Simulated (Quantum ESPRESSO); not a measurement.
# Carriers in Zn4Se3S (ordered alloy, x = 0.75, cubic ordering, run in its primitive cell, cell built by hand), part 6 of 7

How do electrons and holes move in Zn4Se3S (ordered alloy, x = 0.75, cubic ordering, run in its primitive cell, cell built by hand)? Find the band edges, their curvature and the transport coefficients against doping.

Quantum ESPRESSO 7.5; DFT PBEsol, scalar-relativistic, plane waves, GBRV ultrasoft pseudopotentials.

So far, gap on the ground-state mesh (eV): step 2 (a first look on a coarse mesh) 1.35; step 3 (relaxing cell and atoms, occupations fixed, SCF threshold …) 1.40. The relaxed cell has a = 5.558 Å (conventional setting).

The structure was built from a prototype and need not be the compound's stable phase.

### 7. Effective masses

Central differences along 13 directions give the curvature at each extremum. Two step lengths are used, which the caption names.

File bands.in:

```
 &control
  verbosity = 'high'
    calculation='bands',
    prefix='x',
    outdir='./tmp',
    pseudo_dir='./pseudo',
 /
 &system
  nbnd = 66
    ibrav=0,
    nat=8,
    ntyp=3,
    ecutwfc=45.0,
    ecutrho=270.0,
    occupations='fixed',
 /
 &electrons
  diago_full_acc = .true.
  diago_thr_init = 1.0d-9
    conv_thr=1.0d-12,
    mixing_beta=0.7,
    electron_maxstep=100,
 /
ATOMIC_SPECIES
 Se     78.9710  Se.upf
 S      32.0600  S.upf
 Zn     65.3800  Zn.upf
CELL_PARAMETERS angstrom
     5.558267475    0.000000000    0.000000000
     0.000000000    5.558267475    0.000000000
     0.000000000    0.000000000    5.558267475
ATOMIC_POSITIONS crystal
 Se     0.000000000   0.000000000   0.500000000
 Se     0.000000000   0.500000000   0.000000000
 Se     0.500000000   0.000000000   0.000000000
 S      0.500000000   0.500000000   0.500000000
 Zn     0.256778523   0.256778523   0.743221477
 Zn     0.256778523   0.743221477   0.256778523
 Zn     0.743221477   0.256778523   0.256778523
 Zn     0.743221477   0.743221477   0.743221477
K_POINTS crystal
 106
   0.000000000  0.000000000  0.000000000 1
   0.007077006  0.000000000  0.000000000 1
   0.000000000  0.007077006  0.000000000 1
   0.000000000  0.000000000  0.007077006 1
   0.005004199  0.005004199  0.000000000 1
   0.005004199 -0.005004199  0.000000000 1
   0.005004199  0.000000000  0.005004199 1
   0.005004199  0.000000000 -0.005004199 1
      [... 98 more points cut here ...]
```

Command:

```bash
$ OMP_NUM_THREADS=1 mpirun -n 4 pw.x -nk 4 -in bands.in > bands.out
```

Log:

```text
[banner, memory and clock lines left out]
Program PWSCF v.7.5

     Atomic positions and unit cell read from directory:
     ./tmp/x.save/

     Message from routine setup:
     using ibrav=0 with symmetry is DISCOURAGED, use correct ibrav instead

     G-vector sticks info

     bravais-lattice index     =            0
     lattice parameter (alat)  =      10.5036  a.u.
     unit-cell volume          =    1158.8172 (a.u.)^3
     number of atoms/cell      =            8
     number of atomic types    =            3
     number of electrons       =       104.00
     number of Kohn-Sham states=           66
     kinetic-energy cutoff     =      45.0000  Ry
     charge density cutoff     =     270.0000  Ry
     Exchange-correlation= SLA  PW   PSX  PSC
                           (   1   4  10   8   0   0   0)

     celldm(1)=  10.503603  celldm(2)=   0.000000  celldm(3)=   0.000000
     celldm(4)=   0.000000  celldm(5)=   0.000000  celldm(6)=   0.000000

     crystal axes: (cart. coord. in units of alat)
               a(1) = (   1.000000   0.000000   0.000000 )
               a(2) = (   0.000000   1.000000   0.000000 )
               a(3) = (   0.000000   0.000000   1.000000 )

     reciprocal axes: (cart. coord. in units 2 pi/alat)
               b(1) = (  1.000000  0.000000  0.000000 )
               b(2) = (  0.000000  1.000000  0.000000 )
               b(3) = (  0.000000  0.000000  1.000000 )

     PseudoPot. # 1 for Se read from file:
     ./pseudo/Se.upf
     Pseudo is Ultrasoft + core correction, Zval =  6.0
     Using radial grid of  877 points,  6 beta functions with:
                l(1) =   0
                l(2) =   0
                l(3) =   1
                l(4) =   1
                l(5) =   2
                l(6) =   2
     Q(r) pseudized with  8 coefficients,  rinner =    1.300   1.300   1.300
                                                       1.300   1.300

     PseudoPot. # 2 for S  read from file:
     ./pseudo/S.upf
     Pseudo is Ultrasoft + core correction, Zval =  6.0
     Using radial grid of  907 points,  6 beta functions with:
                l(1) =   0
                l(2) =   0
                l(3) =   1
                l(4) =   1
                l(5) =   2
                l(6) =   2
     Q(r) pseudized with  8 coefficients,  rinner =    1.300   1.300   1.300
                                                       1.300   1.300

     PseudoPot. # 3 for Zn read from file:
     ./pseudo/Zn.upf
     Pseudo is Ultrasoft, Zval = 20.0
     Using radial grid of  943 points,  6 beta functions with:
                l(1) =   0
                l(2) =   0
                l(3) =   1
                l(4) =   1
                l(5) =   2
                l(6) =   2
     Q(r) pseudized with  8 coefficients,  rinner =    1.100   1.100   1.100
                                                       1.100   1.100

     atomic species   valence    mass     pseudopotential
     Se                6.00    78.97100     Se( 1.00)
     S                 6.00    32.06000     S ( 1.00)
     Zn               20.00    65.38000     Zn( 1.00)

     24 Sym. Ops. (no inversion) found

   Cartesian axes

     site n.     atom                  positions (alat units)
         1        Se     tau(   1) = (   0.0000000   0.0000000   0.5000000  )
         2        Se     tau(   2) = (   0.0000000   0.5000000   0.0000000  )
         3        Se     tau(   3) = (   0.5000000   0.0000000   0.0000000  )
         4        S      tau(   4) = (   0.5000000   0.5000000   0.5000000  )
         5        Zn     tau(   5) = (   0.2567785   0.2567785   0.7432215  )
         6        Zn     tau(   6) = (   0.2567785   0.7432215   0.2567785  )
         7        Zn     tau(   7) = (   0.7432215   0.2567785   0.2567785  )
         8        Zn     tau(   8) = (   0.7432215   0.7432215   0.7432215  )

   Crystallographic axes

     site n.     atom                  positions (cryst. coord.)
         1        Se     tau(   1) = (  0.0000000  0.0000000  0.5000000  )
         2        Se     tau(   2) = (  0.0000000  0.5000000  0.0000000  )
         3        Se     tau(   3) = (  0.5000000  0.0000000  0.0000000  )
         4        S      tau(   4) = (  0.5000000  0.5000000  0.5000000  )
         5        Zn     tau(   5) = (  0.2567785  0.2567785  0.7432215  )
         6        Zn     tau(   6) = (  0.2567785  0.7432215  0.2567785  )
         7        Zn     tau(   7) = (  0.7432215  0.2567785  0.2567785  )
         8        Zn     tau(   8) = (  0.7432215  0.7432215  0.7432215  )

     number of k points=   106
                       cart. coord. in units 2pi/alat
        k(    1) = (   0.0000000   0.0000000   0.0000000), wk =   0.0188679
        k(    2) = (   0.0070770   0.0000000   0.0000000), wk =   0.0188679
        k(    3) = (   0.0000000   0.0070770   0.0000000), wk =   0.0188679
        k(    4) = (   0.0000000   0.0000000   0.0070770), wk =   0.0188679
        k(    5) = (   0.0050042   0.0050042   0.0000000), wk =   0.0188679
        k(    6) = (   0.0050042  -0.0050042   0.0000000), wk =   0.0188679
        [...]

                       cryst. coord.
        k(    1) = (   0.0000000   0.0000000   0.0000000), wk =   0.0188679
        k(    2) = (   0.0070770   0.0000000   0.0000000), wk =   0.0188679
        k(    3) = (   0.0000000   0.0070770   0.0000000), wk =   0.0188679
        k(    4) = (   0.0000000   0.0000000   0.0070770), wk =   0.0188679
        k(    5) = (   0.0050042   0.0050042   0.0000000), wk =   0.0188679
        k(    6) = (   0.0050042  -0.0050042   0.0000000), wk =   0.0188679
        [...]

     Dense  grid:    86791 G-vectors     FFT dimensions: (  60,  60,  60)

     Smooth grid:    47257 G-vectors     FFT dimensions: (  45,  45,  45)

     Dynamical RAM for                 wfc:       5.95 MB

     Dynamical RAM for     wfc (w. buffer):       5.95 MB

     Dynamical RAM for           str. fact:       3.97 MB

     Dynamical RAM for           local pot:       0.00 MB

     Dynamical RAM for          nlocal pot:      12.98 MB

     Dynamical RAM for                qrad:       3.96 MB

     Dynamical RAM for          rho,v,vnew:       8.92 MB

     Dynamical RAM for           G-vectors:       5.33 MB

     Dynamical RAM for          h,s,v(r/c):       0.80 MB

     Dynamical RAM for          <psi|beta>:       0.15 MB

     Dynamical RAM for                 psi:      11.90 MB

     Dynamical RAM for                hpsi:      11.90 MB

     Dynamical RAM for                spsi:      11.90 MB

     Dynamical RAM for      wfcinit/wfcrot:      12.00 MB

     Dynamical RAM for           addusdens:      63.90 MB

     The potential is recalculated from file :
     ./tmp/x.save/charge-density

     Starting wfcs are   68 randomized atomic wfcs

     Band Structure Calculation
     Davidson diagonalization with overlap

     Computing kpt #:     1  of    27 on this pool

     Computing kpt #:     2  of    27 on this pool

     Computing kpt #:     3  of    27 on this pool

     Computing kpt #:     4  of    27 on this pool

     Computing kpt #:     5  of    27 on this pool

     Computing kpt #:     6  of    27 on this pool

     Computing kpt #:     7  of    27 on this pool

     Computing kpt #:     8  of    27 on this pool

     Computing kpt #:     9  of    27 on this pool

     Computing kpt #:    10  of    27 on this pool

     Computing kpt #:    11  of    27 on this pool

     Computing kpt #:    12  of    27 on this pool

     Computing kpt #:    13  of    27 on this pool

     Computing kpt #:    14  of    27 on this pool

     Computing kpt #:    15  of    27 on this pool

     Computing kpt #:    16  of    27 on this pool

[...]
Computing kpt #:    20  of    27 on this pool

     Computing kpt #:    21  of    27 on this pool

     Computing kpt #:    22  of    27 on this pool

     Computing kpt #:    23  of    27 on this pool

     Computing kpt #:    24  of    27 on this pool

     Computing kpt #:    25  of    27 on this pool

     Computing kpt #:    26  of    27 on this pool

     Computing kpt #:    27  of    27 on this pool

     ethr =  1.00E-09,  avg # of iterations = 43.8

     End of band structure calculation

          k = 0.0000 0.0000 0.0000 (  5887 PWs)   bands (ev):

  -118.2480-118.2480-118.2480-118.2480 -72.5803 -72.5803 -72.5801 -72.5801
   -72.5801 -72.5800 -72.5800 -72.5800 -72.5685 -72.5684 -72.5684 -72.5684
    -6.7644  -5.6266  -5.5703  -5.5703   0.0090   0.0090   0.0090   0.0635
     0.0635   0.0635   0.3261   0.3261   0.3261   0.3423   0.3423   0.3423
     0.4658   0.4658   0.5248   0.5248   0.5248   0.6454   0.6454   0.6874
     1.7958   1.7958   1.7958   4.2150   4.2150   4.2150   4.4562   4.4562
     4.4562   6.6719   6.6719   6.6719   8.0714   9.4100   9.4100   9.7893
    10.1530  10.1530  10.1530  12.5233  12.5233  12.5233  16.8890  17.1534
    17.1534  17.1534

          k = 0.0071 0.0000 0.0000 (  5887 PWs)   bands (ev):

  -118.2480-118.2480-118.2480-118.2480 -72.5803 -72.5803 -72.5801 -72.5801
   -72.5801 -72.5800 -72.5800 -72.5800 -72.5685 -72.5684 -72.5684 -72.5684
    -6.7643  -5.6267  -5.5704  -5.5703   0.0090   0.0091   0.0091   0.0635
     0.0636   0.0636   0.3261   0.3261   0.3261   0.3422   0.3422   0.3422
     0.4657   0.4658   0.5248   0.5248   0.5248   0.6452   0.6454   0.6873
     1.7959   1.7959   1.7965   4.2147   4.2150   4.2150   4.4559   4.4562
     4.4562   6.6698   6.6715   6.6715   8.0736   9.4104   9.4108   9.7898
    10.1533  10.1538  10.1538  12.5225  12.5239  12.5239  16.8902  17.1518
    17.1520  17.1520

          k = 0.0000 0.0071 0.0000 (  5887 PWs)   bands (ev):

  -118.2480-118.2480-118.2480-118.2480 -72.5803 -72.5803 -72.5801 -72.5801
   -72.5801 -72.5800 -72.5800 -72.5800 -72.5685 -72.5684 -72.5684 -72.5684
    -6.7643  -5.6267  -5.5704  -5.5703   0.0090   0.0091   0.0091   0.0635
[...]
17.1520  17.1520

          k = 0.0000 0.0000 0.0071 (  5887 PWs)   bands (ev):

  -118.2480-118.2480-118.2480-118.2480 -72.5803 -72.5803 -72.5801 -72.5801
[...]
10.1533  10.1538  10.1538  12.5225  12.5239  12.5239  16.8902  17.1518
    17.1520  17.1520

     [... levels at further points cut ...]
          k = 0.0153-0.0153-0.0153 (  5935 PWs)   bands (ev):

  -118.2480-118.2480-118.2480-118.2480 -72.5803 -72.5803 -72.5802 -72.5802
   -72.5802 -72.5800 -72.5800 -72.5800 -72.5686 -72.5685 -72.5685 -72.5685
    -6.7627  -5.6274  -5.5711  -5.5711   0.0093   0.0095   0.0095   0.0637
     0.0639   0.0639   0.3257   0.3257   0.3257   0.3419   0.3419   0.3420
     0.4657   0.4657   0.5246   0.5246   0.5246   0.6450   0.6450   0.6869
     1.7989   1.7989   1.7993   4.2088   4.2156   4.2156   4.4518   4.4518
     4.4590   6.6363   6.6693   6.6693   8.1021   9.4190   9.4190   9.7973
    10.1615  10.1615  10.1617  12.5196  12.5279  12.5279  16.9059  17.1172
    17.1403  17.1403

     XML data file, pseudopotentials, collected wavefunctions
```

Run time: 4.2 min. Hardware: 4 MPI ranks of Arm Neoverse V1, shared host; peak memory 0.13 GiB; 17 min of CPU time.

Numbers from this step:

* gap: 1.399 eV
* least direct gap at the extrema: 1.399 eV

Principal masses from central differences at 0.008 and 0.03 1/Å; none where several bands meet, where no mass tensor could be fitted or where the gap at the point is too small for a parabola; 0.04 and 0.08 1/Å away from Γ, extrapolated to zero step, since the plane-wave count jumps with k. Band extrema:

```
      band  point  k1  k2  k3  valleys in the zone  degeneracy  E - E_VBM (eV)  direct gap there (eV)  m1 (m_e)  m2 (m_e)  m3 (m_e)  DOS mass of one valley (m_e)  conductivity mass (m_e)  non-parabolicity (1/eV)
conduction      Γ   0   0   0                    1           1           1.399                  1.399     0.109     0.109     0.109                         0.109                    0.109                     0.77
   valence      Γ   0   0   0                    1           3               0                  1.399         -         -         -                             -                        -                        -
```

Cartesian directions of the cell. Directional masses, by row:

| band | point | branch from the edge | offset from the edge (eV) | m along 100 (m_e) | m along 010 (m_e) | m along 001 (m_e) | m along 110 (m_e) | m along 101 (m_e) | m along 011 (m_e) | m along 111 (m_e) |
| --- | --- | --- | --- | --- | --- | --- | --- | --- | --- | --- |
| conduction | Γ | 1 | 0 | 0.109 | 0.109 | 0.109 | 0.109 | 0.109 | 0.109 | 0.109 |
| valence | Γ | 1 | 0 | 0.595 | 0.595 | 0.595 | 3.18 | 3.18 | 3.18 | 1.3 |
| valence | Γ | 2 | 0 | 0.595 | 0.595 | 0.595 | 0.595 | 0.595 | 0.595 | 1.3 |
| valence | Γ | 3 | 0 | 0.114 | 0.114 | 0.114 | 0.0984 | 0.0984 | 0.0984 | 0.0942 |

Band alignment, in eV, zero at the valence-band maximum:

|  | energy (eV) |
| --- | --- |
| conduction Γ | 1.40 |
| valence Γ | 0.00 |
| valence Γ | 0.00 |
| valence Γ | 0.00 |

The refined gap is 1.399 eV, within a few meV of the value on the ground-state mesh. The valence top is threefold here, which spin–orbit coupling would split.

[end of part 6 of 7]

[Launcher and loader lines and one remark on files are left out of these logs.]

[Logs are printed without paths, hosts, clocks, repeated set-up lines and the standing remarks that a program may print on its own settings, such as how far it seeks lower states.]

[Hosts, paths, dates, database ids (printed as entryN), source tags and the programs' standing remarks are cut or masked in the printed files.]
